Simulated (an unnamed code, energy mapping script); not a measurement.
**CrSe2 in the CdI2 structure: J from the energies of magnetic orders**

Wanted: the magnetic order of CrSe2 in the CdI2 structure, its couplings and an estimate of its ordering temperature, by LDA+U (0.7 eV).

Program: the unnamed code. Level of theory: LDA with U = 0.7 eV on Cr d, ortho-atomic projectors; plane waves, U on orthogonalised atomic orbitals unless named otherwise, collinear spin, no spin–orbit coupling. Results are calculated unless marked as measured.

### Step 1. Set-up

Symmetry: P-3m1, No. 164, trigonal system. Conventional cell: a = 3.527 Å, b = 3.527 Å, c = 5.306 Å, α = 90.00°, β = 90.00°, γ = 120.00°. Nearest to Cr lie 6 Se at 2.49 Å. Nearest to Se lie 3 Cr at 2.49 Å. CdI2 prototype, lattice guessed from radii. Farther neighbours and most contacts between anions are not listed.

As a file:

```cif
data_structure
_symmetry_space_group_name_H-M 'P-3m1'
_symmetry_Int_Tables_number 164
_cell_length_a 3.5274
_cell_length_b 3.5274
_cell_length_c 5.3057
_cell_angle_alpha 90.000
_cell_angle_beta 90.000
_cell_angle_gamma 120.000
_cell_volume 57.17
loop_
_atom_site_label
_atom_site_type_symbol
_atom_site_symmetry_multiplicity
_atom_site_Wyckoff_symbol
_atom_site_fract_x
_atom_site_fract_y
_atom_site_fract_z
_atom_site_occupancy
Cr1 Cr 1 a 0.00000 0.00000 0.00000 1
Se1 Se 2 d 0.33333 0.66667 0.26930 1
```

This cell was built for the study (CdI2 prototype, lattice guessed from radii), not taken from an experiment; the compound need not form in this structure.

The cell was relaxed beforehand in the unnamed code under PBEsol with U = 3.5 eV on Cr d, ortho-atomic projectors, D3(BJ) dispersion, from parallel moments.

A Hubbard U penalises fractional filling of the shell. It raises the cost of virtual hops to the neighbours, so couplings that rest on such hops usually weaken.

### Step 2. Probe run

One run in the crystal's own cell, under LDA with U = 2.8 eV on Cr d, ortho-atomic projectors, shows which elements keep a moment. Transition or f elements with 0.3 μB or more enter the spin model; moments induced on other atoms do not.

input.yaml reads:

```yaml
crystal:
  lattice:
    - [3.527382759, 0.0, 0.0]
    - [-1.76369138, 3.054803079, 0.0]
    - [0.0, 0.0, 5.305672974]
  atoms:
    - { symbol: Cr, position: [0.0, 0.0, 0.0], spin: 3.0 }
    - { symbol: Se, position: [0.333333333, 0.666666667, 0.269304022] }
    - { symbol: Se, position: [0.666666667, 0.333333333, 0.730695978] }
magnetization:
  spin_polarized: true
kpoints:
  mp_grid: { grid: [8, 8, 5] }
hamiltonian:
  xc: lda
  hubbard:
    sites: [{ species: Cr, l: d, u_eff: 2.8 }]
    projectors: ortho-atomic
scf:
  occupations: { method: fermi_dirac, width: 0.05 }
output:
  eigenvalues: true
```

Command:

```bash
$ dft run input.yaml --threads 4 --pin off --max-ram 8192MiB --backend cpu --events-out ev --progress --plain --runs-dir out
```

Numbers of over 12 decimals in the logs are rounded to 6 here.

Output:

```text
Engine: dft, aarch64-unknown-linux-gnu
Pseudopotentials: kind: paw
Pseudopotential: Cr, paw, valence charge 14, recommended cutoff 420 eV (normal), Cr.paw
Pseudopotential: Se, paw, valence charge 16, recommended cutoff 420 eV (normal), Se.paw
Functional definition: SPW92
  exchange = slater_x
  correlation = pw_c
Crystal: 3 atoms, lattice volume = 57.171 Å³
Basis set: ecut = 420 eV, 1103 PW (Γ)
Bands: 30, of which v1, the nominal top of the filled ones, is band 23 counted from 1 (22 counted from 0)
Symmetry: 12 space group operations
Space group: P-3m1 (ITA 164), of the structure as read, at distance tolerance 3.9e-5 Å
Magnetic group: BNS 164.85 (UNI 1315), of the structure as read, at distance tolerance 3.9e-5 Å
k-points: 40 of 320
Non-local potential: Cr, projectors of the file, l = 0: 3, l = 1: 2, l = 2: 3, l = 3: 1
Non-local potential: Se, projectors of the file, l = 0: 2, l = 1: 2, l = 2: 3, l = 3: 1
PAW form: soft (Blöchl's): semilocal exchange-correlation on the pseudo side does not see the compensation charge
PAW frozen core: Cr, regenerated for the run's functional, and the local potential with it (the file was generated under x = pbe(κ = 0.804, μ = 0.219515), c = pbe(β = 0.066725))
PAW frozen core: Se, regenerated for the run's functional, and the local potential with it (the file was generated under x = pbe(κ = 0.804, μ = 0.219515), c = pbe(β = 0.066725))
PAW one-centre angular grid: Cr, 590 points (default); XC on 64 Gauss nodes
PAW one-centre angular grid: Se, 590 points (default); XC on 64 Gauss nodes
Initial density: superposition of atomic densities (chi_scale 0.1, normalization cell, long waves kept (reshape's long-wave potential 0.03 eV rms))
Starting moments: Σ|m| = 3 μB on 1 of 3 sites
Initial wavefunctions: pseudopotential atomic-orbital guess
Functional: x = slater, c = lda
SCF iter   1: F=—  HF=-14088.691767 eV  |F-HF|=—  |Δ(HF+E_count)|=         —  Δρ=3.22e-2 (↑3.22e-2 ↓2.55e-2)  dr2=2.07e0  dr2_m=2.19e-1  M=2.575 μB ∫|m|=3.620 μB  β_m=1.00  ethr=3.10e-3  ⟨swp⟩=5.2  Hψ=8681  notcnv=0
preconditioner: auto → Kerker (q_TF=auto, 2.631 Å⁻¹)  [metal: Δε(μ)=0.013 eV  Ē_g=9.634 eV  σ=0.050 eV  W_gap=0.06  n_scr=22 (ndim 8)  ℏωp=20.8 eV  f_vac=0.002  D(μ)=1.80/eV (n_scr^D=22)]
spin=Collinear: Kerker preconditioning applied to the charge; magnetization (m = ρ↑ − ρ↓) channel mixes plain (no charge-response kernel on spin).
SCF iter   2: F=—  HF=-14088.841242 eV  |F-HF|=—  |Δ(HF+E_count)|=   1.49e-1  Δρ=1.68e-2 (↑1.68e-2 ↓1.62e-2)  dr2=1.31e0  dr2_m=7.08e-3  M=2.501 μB ∫|m|=3.838 μB  β_m=1.00  ethr=3.10e-3  ⟨swp⟩=2.0  Hψ=3455  notcnv=0  defer=134
[...]
SCF iter  10: F=—  HF=-14088.601784 eV  |F-HF|=—  |Δ(HF+E_count)|=   6.89e-5  Δρ=1.15e-4 (↑7.07e-5 ↓1.15e-4)  dr2=3.97e-5  dr2_m=2.37e-6  M=2.500 μB ∫|m|=3.780 μB  β_m=0.88  ethr=5.18e-7  ⟨swp⟩=2.0  Hψ=4013  notcnv=0  defer=137
SCF iter  11: F=—  HF=-14088.601780 eV  |F-HF|=—  |Δ(HF+E_count)|=   4.05e-6  Δρ=5.64e-5 (↑5.64e-5 ↓2.80e-5)  dr2=9.39e-6  dr2_m=1.82e-7  M=2.500 μB ∫|m|=3.777 μB  β_m=0.94  ethr=8.62e-8  ⟨swp⟩=2.1  Hψ=3032  notcnv=0  defer=137
SCF iter  12: F=—  HF=-14088.601778 eV  |F-HF|=—  |Δ(HF+E_count)|=   1.45e-6  Δρ=1.03e-5 (↑8.18e-6 ↓1.03e-5)  dr2=3.56e-7  dr2_m=1.84e-8  M=2.500 μB ∫|m|=3.777 μB  β_m=0.97  ethr=2.04e-8  ⟨swp⟩=1.9  Hψ=2469  notcnv=0  defer=137
SCF iter  13: F=—  HF=-14088.601778 eV  |F-HF|=—  |Δ(HF+E_count)|=   1.16e-8  Δρ=1.49e-5 (↑1.49e-5 ↓4.78e-6)  dr2=2.69e-7  dr2_m=1.47e-8  M=2.500 μB ∫|m|=3.777 μB  β_m=0.98  ethr=2.17e-10  ⟨swp⟩=7.4  Hψ=7137  notcnv=0
SCF iter  14: F=-14088.601778 eV  HF=-14088.601778 eV  |F-HF|=3.04e-9  |Δ(HF+E_count)|=   2.87e-8  Δρ=1.34e-6 (↑1.34e-6 ↓9.10e-7)  dr2=3.99e-9  dr2_m=6.42e-11  M=2.500 μB ∫|m|=3.777 μB  ethr=2.17e-10  ⟨swp⟩=1.0  Hψ=5173  notcnv=0
SCF 1 converged in 14 iterations: F = -14088.601778 eV  dr2 = 3.99e-9
[...]
SCF converged after 14 iterations
Magnetization: 2.4996 μB (24.2498 up, 21.7502 down)
Absolute magnetization: 3.7455 μB (∫|ρ↑−ρ↓|, with the PAW one-centre terms)
Spin contamination: 0.4075 ħ² per cell (⟨S²⟩ above its minimum at these occupations)
Per-site moments (μB) at R_I (Å): [(2.821940, 1.026210), (-0.229754, 1.026210), (-0.229754, 1.026210)]
Free energy (F): -14088.601778 eV
Harris-Foulkes:  -14088.601778 eV  (|F-HF|=3.04e-9)
Internal energy: -14088.587771 eV  (E = F + TS)
E sigma→0 (E₀):  -14088.594775 eV
Entropy (-TS):   -0.014007 eV (-4.669 meV/atom)
Fermi energy:    10.549272 eV
--- Per-component energies (eV) ---
  E_band       = -936.758156
  E_kinetic    = 581.278865
  E_local      = -6082.379430  (includes V_loc(G=0)·N_el)
  E_nonlocal   = -1090.466765
  E_hartree    = 2924.760675
  E_xc         = -345.302100
  E_vxc        = -374.156945  (∫ρ·V_xc dr)
  E_hubbard    = 1.793527  (on-site DFT+U / exact-exchange correction)
  E_vhub       = -3.289225  (the Hubbard potential's part of the band-sum identity)
  E_paw        = -4797.877677  (= ΣΔE_a)
  E_vpaw       = 182.733591  (= ΣTr[D̂ρ^β])
  E_aug_tail   = -0.000892  (compensation charges beyond the density's cutoff)
  E_ewald      = -5285.193824
  E_core_change = 4.799849  (= ΣΔE_core)
  E_smearing   = -0.014007  (= −TS)
  E_closure    = -0.000000  (closes the sum)
  Σ components = -14088.601778   (vs F -14088.601778, Δ=0.00e0)
--- Band table (eV; the first three rows and the last of 80) ---
  k-point 0 ↑: bands = [... 19 lower, 8.7641, 8.7641, 9.1555, 11.5286, 11.5286, 12.3869, 13.0533, 13.0533, ... 3 higher]
  k-point 1 ↑: bands = [... 19 lower, 8.7543, 8.7543, 9.0599, 11.3002, 11.3002, 11.5828, 13.3441, 13.3441, ... 3 higher]
  k-point 2 ↑: bands = [... 19 lower, 8.5869, 8.7387, 8.7387, 10.5098, 11.0148, 11.0148, 13.7443, 13.7443, ... 3 higher]
  k-point 39 ↓: bands = [... 19 lower, 7.7892, 9.4943, 9.7352, 13.5427, 14.0036, 14.0597, 14.7019, 15.2475, ... 3 higher]
Occupation matrices written to <dir>
```

The job ended after 2.7 s (4 threads of Arm Neoverse V2, shared host; peak memory 0.43 GiB; 9.6 s of CPU time).

Spin moment in the sphere by atom:

```
atom  spin moment in the sphere (μB)
 Cr1                            2.82
 Se2                           -0.23
 Se3                           -0.23
```

The run ends ferromagnetic; Cr carries the moments.

### Step 3. Seed run in the crystal's own cell

A corrected shell can settle in several orbital fillings. One parallel run, with an occupation width a fifth wider than the orders use, therefore is to supply the occupation matrices. All orders start from them.

input.yaml, the sections that differ from step 2:

```yaml
kpoints:
  mp_grid: { grid: [10, 10, 6] }
hamiltonian:
  xc: lda
  hubbard:
    sites: [{ species: Cr, l: d, u_eff: 0.7 }]
    projectors: ortho-atomic
scf:
  occupations: { method: fermi_dirac, width: 0.06 }
# crystal, magnetization, output: as in step 2
```

Output:

```text
[...]
Crystal: 3 atoms, lattice volume = 57.171 Å³
Basis set: ecut = 420 eV, 1103 PW (Γ)
Bands: 30, of which v1, the nominal top of the filled ones, is band 23 counted from 1 (22 counted from 0)
Symmetry: 12 space group operations
[...]
k-points: 72 of 600
[...]
Starting moments: Σ|m| = 3 μB on 1 of 3 sites
[...]
SCF iter   1: F=—  HF=-14090.407223 eV  |F-HF|=—  |Δ(HF+E_count)|=         —  Δρ=4.42e-2 (↑4.42e-2 ↓2.86e-2)  dr2=2.01e0  dr2_m=4.57e-1  M=2.334 μB ∫|m|=3.081 μB  β_m=0.30  ethr=3.10e-3  ⟨swp⟩=5.2  Hψ=15443  notcnv=0
[...]
SCF iter  14: F=-14090.084312 eV  HF=-14090.084312 eV  |F-HF|=1.77e-8  |Δ(HF+E_count)|=   5.66e-8  Δρ=2.71e-6 (↑2.69e-6 ↓2.71e-6)  dr2=4.18e-8  dr2_m=2.10e-11  M=2.271 μB ∫|m|=3.200 μB  ethr=2.17e-10  ⟨swp⟩=5.9  Hψ=15393  notcnv=0
SCF 1 converged in 14 iterations: F = -14090.084312 eV  dr2 = 4.18e-8
[...]
SCF converged after 14 iterations
Magnetization: 2.2705 μB (24.1353 up, 21.8647 down)
Absolute magnetization: 3.1762 μB (∫|ρ↑−ρ↓|, with the PAW one-centre terms)
[...]
Per-site moments (μB) at R_I (Å): [(2.464239, 1.026210), (-0.169138, 1.026210), (-0.169138, 1.026210)]
Free energy (F): -14090.084312 eV
[...]
Internal energy: -14090.066806 eV  (E = F + TS)
E sigma→0 (E₀):  -14090.075559 eV
Entropy (-TS):   -0.017506 eV (-5.835 meV/atom)
Fermi energy:    10.763692 eV
[...]
--- Band table (eV; the first three rows and the last of 144) ---
  k-point 0 ↑: bands = [... 19 lower, 9.5113, 9.5113, 9.8995, 11.4916, 11.4916, 12.3527, 13.1139, 13.1139, ... 3 higher]
  k-point 1 ↑: bands = [... 19 lower, 9.5038, 9.5038, 9.7823, 11.3233, 11.3233, 11.7947, 13.3232, 13.3232, ... 3 higher]
  k-point 2 ↑: bands = [... 19 lower, 9.1937, 9.4894, 9.4894, 10.9929, 11.0504, 11.0504, 13.6869, 13.6869, ... 3 higher]
  k-point 71 ↓: bands = [... 19 lower, 7.2857, 9.4441, 9.5149, 12.5725, 12.7887, 12.9423, 14.4690, 14.7684, ... 3 higher]
Occupation matrices written to <dir>
```

Run time: 5 s. Hardware: 4 threads; peak memory 0.5 GiB; 17 s of CPU time.

Numbers from this step:

```yaml
final_state: ferromagnetic
electrons_in_the_corrected_shells: 4.961 e
largest_moment: 2.464 μB
```

### Step 4. Run 1 (parallel; cell A, 6 atoms)

Each cell gets its own parallel run on the same mesh, so that most of the mesh error cancels in the differences.

input.yaml reads:

```yaml
crystal:
  lattice:
    - [-3.527382759, 0.0, 0.0]
    - [0.0, 0.0, -5.305672974]
    - [1.0e-09, -6.109606158, 0.0]
  atoms:
    - { symbol: Cr, position: [0.5, 0.0, 0.5], spin: 3.0 }
    - { symbol: Cr, position: [0.0, 0.0, 0.0], spin: 3.0 }
    - { symbol: Se, position: [0.500000001, 0.730695978, 0.166666666] }
    - { symbol: Se, position: [0.0, 0.730695978, 0.666666666] }
    - { symbol: Se, position: [0.0, 0.269304022, 0.333333334] }
    - { symbol: Se, position: [0.499999999, 0.269304022, 0.833333334] }
magnetization:
  spin_polarized: true
kpoints:
  mp_grid: { grid: [9, 6, 5] }
hamiltonian:
  xc: lda
  hubbard:
    sites:
      - { species: Cr, l: d, u_eff: 0.7 }
      - { site: 0, l: d, u_eff: 0.7, starting_ns: [{ spin: up, occupation_matrix: cr1_major }, { spin: down, occupation_matrix: cr1_minor }] }
      - { site: 1, l: d, u_eff: 0.7, starting_ns: [{ spin: up, occupation_matrix: cr1_major }, { spin: down, occupation_matrix: cr1_minor }] }
    projectors: ortho-atomic
    occupation_matrices:
      cr1_major:
        matrix:
          - [0.917, 0.0, 0.0, 0.0, 0.0]
          - [0.0, 0.664, 0.0, 0.0, -0.143]
          - [0.0, 0.0, 0.664, -0.143, 0.0]
          - [0.0, 0.0, -0.143, 0.803, 0.0]
          - [0.0, -0.143, 0.0, 0.0, 0.803]
      cr1_minor:
        matrix:
          - [0.126, 0.0, 0.0, 0.0, 0.0]
          - [0.0, 0.286, 0.0, 0.0, 0.104]
          - [0.0, 0.0, 0.286, 0.104, 0.0]
          - [0.0, 0.0, 0.104, 0.204, 0.0]
          - [0.0, 0.104, 0.0, 0.0, 0.204]
scf:
  occupations: { method: fermi_dirac, width: 0.05 }
output:
  eigenvalues: true
  write_density: true
  write_potential: true
  elf: true
  volumetric_format: npy
```

Output:

```text
[...]
Crystal: 6 atoms, lattice volume = 114.342 Å³
Basis set: ecut = 420 eV, 2223 PW (Γ)
Bands: 59, of which v1, the nominal top of the filled ones, is band 46 counted from 1 (45 counted from 0)
Symmetry: 8 space group operations
[...]
k-points: 80 of 270
[...]
Starting moments: Σ|m| = 6 μB on 2 of 6 sites
[...]
SCF iter   1: F=—  HF=-28180.918793 eV  |F-HF|=—  |Δ(HF+E_count)|=         —  Δρ=4.53e-2 (↑4.53e-2 ↓2.90e-2)  dr2=4.01e0  dr2_m=9.67e-1  M=4.691 μB ∫|m|=6.079 μB  β_m=0.30  ethr=3.10e-3  ⟨swp⟩=5.7  Hψ=31154  notcnv=0  defer=26
[...]
SCF iter  14: F=-28180.163109 eV  HF=-28180.163109 eV  |F-HF|=5.43e-8  |Δ(HF+E_count)|=   1.48e-8  Δρ=3.06e-6 (↑3.06e-6 ↓2.87e-6)  dr2=8.08e-8  dr2_m=1.21e-10  M=4.543 μB ∫|m|=6.398 μB  ethr=1.09e-10  ⟨swp⟩=9.0  Hψ=29984  notcnv=0
SCF 1 converged in 14 iterations: F = -28180.163109 eV  dr2 = 8.08e-8
[...]
SCF converged after 14 iterations
Magnetization: 4.5433 μB (48.2717 up, 43.7283 down)
Absolute magnetization: 6.3516 μB (∫|ρ↑−ρ↓|, with the PAW one-centre terms)
[...]
Per-site moments (μB) at R_I (Å): [(2.464509, 1.026210), (2.464509, 1.026210), (-0.168971, 1.026210), (-0.168971, 1.026210), (-0.168971, 1.026210), (-0.168971, 1.026210)]
Free energy (F): -28180.163109 eV
[...]
Internal energy: -28180.138862 eV  (E = F + TS)
E sigma→0 (E₀):  -28180.150985 eV
Entropy (-TS):   -0.024247 eV (-4.041 meV/atom)
Fermi energy:    10.768716 eV
[...]
--- Specified on-site occupations, and those of the state reported ---
  electrons in the specified blocks: 9.9140 specified, 9.9211 found
  site 0 (l=d) ↑: largest change of an orbital's occupation 0.0028; electrons 3.8510 specified, 3.8532 found; spectral distance 0.0027
[...]
site 0 (l=d) ↓: largest change of an orbital's occupation 0.0014; electrons 1.1060 specified, 1.1074 found; spectral distance 0.0015
[...]
--- Band table (eV; the first three rows and the last of 160) ---
  k-point 0 ↑: bands = [... 42 lower, 9.5121, 9.6817, 9.9000, 10.0000, 10.3812, 11.4913, 11.4917, 12.3522, ... 9 higher]
  k-point 1 ↑: bands = [... 42 lower, 9.3973, 9.7293, 9.8060, 10.1489, 10.5006, 10.9295, 11.3342, 11.8138, ... 9 higher]
  k-point 2 ↑: bands = [... 42 lower, 9.1488, 9.5833, 9.9164, 10.3510, 10.5082, 10.6612, 10.9498, 11.0154, ... 9 higher]
  k-point 79 ↓: bands = [... 42 lower, 10.1326, 10.1673, 11.7193, 11.8348, 12.8848, 12.8980, 13.0926, 13.1203, ... 9 higher]
Occupation matrices written to <dir>
```

Wall time 24 s (4 threads); peak memory 1.1 GiB.

Spin moment in the sphere by atom:

```
atom  spin moment in the sphere (μB)
 Cr1                            2.46
 Cr2                            2.46
 Se3                           -0.17
 Se4                           -0.17
 Se5                           -0.17
 Se6                           -0.17
```

The run ends ferromagnetic.

Spin density in the bc plane at fractional x = 0.000, with atoms of Cr and Se within 0.2 Å of it.

Values in e/Å³, 17 rows by 15 columns, each cell a mean:
```
2.5 1.2 0.3 0.1 0.0 0.0 0.0 0.0 0.0 0.0 0.0 0.0 0.1 0.5 1.6
0.8 0.4 0.1 0.0 0.0 0.0 0.0 0.0 0.0 0.0 0.0 0.0 0.0 0.1 0.3
0.2 0.1 0.0 0.0 0.0 0.0 0.0 0.0 0.0 0.0 0.0 0.0 0.0 0.0 0.1
0.0 0.0 0.0 0.0 0.0 0.0 0.0 0.0 0.0 0.0 0.0 0.0 0.0 0.0 0.0
0.0 0.0 0.0 0.0 0.0 0.0 0.0 0.0 0.0 0.0 0.0 0.0 0.0 0.0 0.0
0.0 0.0 0.0 0.0 0.0 0.0 0.0 0.0 0.0 0.0 0.0 0.1 0.0 0.0 0.0
0.0 0.0 0.0 0.0 0.0 0.0 0.0 0.0 0.0 0.0 0.0 0.0 0.0 0.0 0.0
0.0 0.0 0.0 0.0 0.0 0.0 0.0 0.0 0.0 0.0 0.0 0.0 0.0 0.0 0.0
0.0 0.0 0.0 0.0 0.0 0.0 0.0 0.0 0.0 0.0 0.0 0.0 0.0 0.0 0.0
0.0 0.0 0.0 0.0 0.0 0.0 0.0 0.0 0.0 0.0 0.0 0.0 0.0 0.0 0.0
0.0 0.0 0.0 0.0 0.0 0.0 0.0 0.0 0.0 0.0 0.0 0.0 0.0 0.0 0.0
0.0 0.0 0.0 0.0 0.1 0.0 0.0 0.0 0.0 0.0 0.0 0.0 0.0 0.0 0.0
0.0 0.0 0.0 0.0 0.0 0.0 0.0 0.0 0.0 0.0 0.0 0.0 0.0 0.0 0.0
0.1 0.0 0.0 0.0 0.0 0.0 0.0 0.0 0.0 0.0 0.0 0.0 0.0 0.0 0.1
0.3 0.1 0.0 0.0 0.0 0.0 0.0 0.0 0.0 0.0 0.0 0.0 0.0 0.1 0.4
1.4 0.5 0.2 0.1 0.0 0.0 0.0 0.0 0.0 0.0 0.0 0.0 0.1 0.4 1.2
3.4 1.6 0.5 0.1 0.0 0.0 0.0 0.0 0.0 0.0 0.0 0.0 0.2 0.9 2.5
```
Columns run along b (5.3 Å), rows up along c (6.1 Å). Atoms in or near the plane, at fractional coordinates: Cr at (0.00, 0.00), Se at (0.73, 0.67), Se at (0.27, 0.33).

ELF in the bc plane at fractional x = 0.000, with atoms of Cr and Se within 0.2 Å of it. It is the smooth field of the valence electrons, not physical close to the nuclei.

Ten even steps from '_' (0.02) to '@' (0.93), each cell a mean:
```
@@##--....__________......==%%
++--......______..--==++--::==
..........____..==**##%%##==::
........______--##%%%%%%%%##==
::__________..++%%%%++==**##**
::__________..++%%%%--..==##**
::........__..==%%%%**==**##++
::::==++++==::::++%%%%####**==
::==**######++::::==******==::
--**####**%%%%++....::::::....
==****--::**%%##--__________..
==****--::**%%##--__________..
--**%%##**%%%%**::__________..
::==##%%%%%%##--______........
--::--******--..____........--
%%++::::--::________......--##
@@%%--....__________......**@@
```
Columns run along b (5.3 Å), rows up along c (6.1 Å). Atoms in or near the plane, at fractional coordinates: Cr at (0.00, 0.00), Se at (0.73, 0.67), Se at (0.27, 0.33).

(Part 1 of 3 ends here.)

[Logs and program files are shortened in this print: banners, set-up blocks, solver, clock and traceback lines can be left out without a mark of their own.]

[Logs are printed without paths, hosts, clocks, repeated set-up lines and the standing remarks that a program may print on its own settings, such as how far it seeks lower states.]

[Hosts, paths, dates, database ids (printed as entryN), source tags and the programs' standing remarks are cut or masked in the printed files.]

[Where a cell is said to come from a database of computed structures, the database is the Materials Project.]
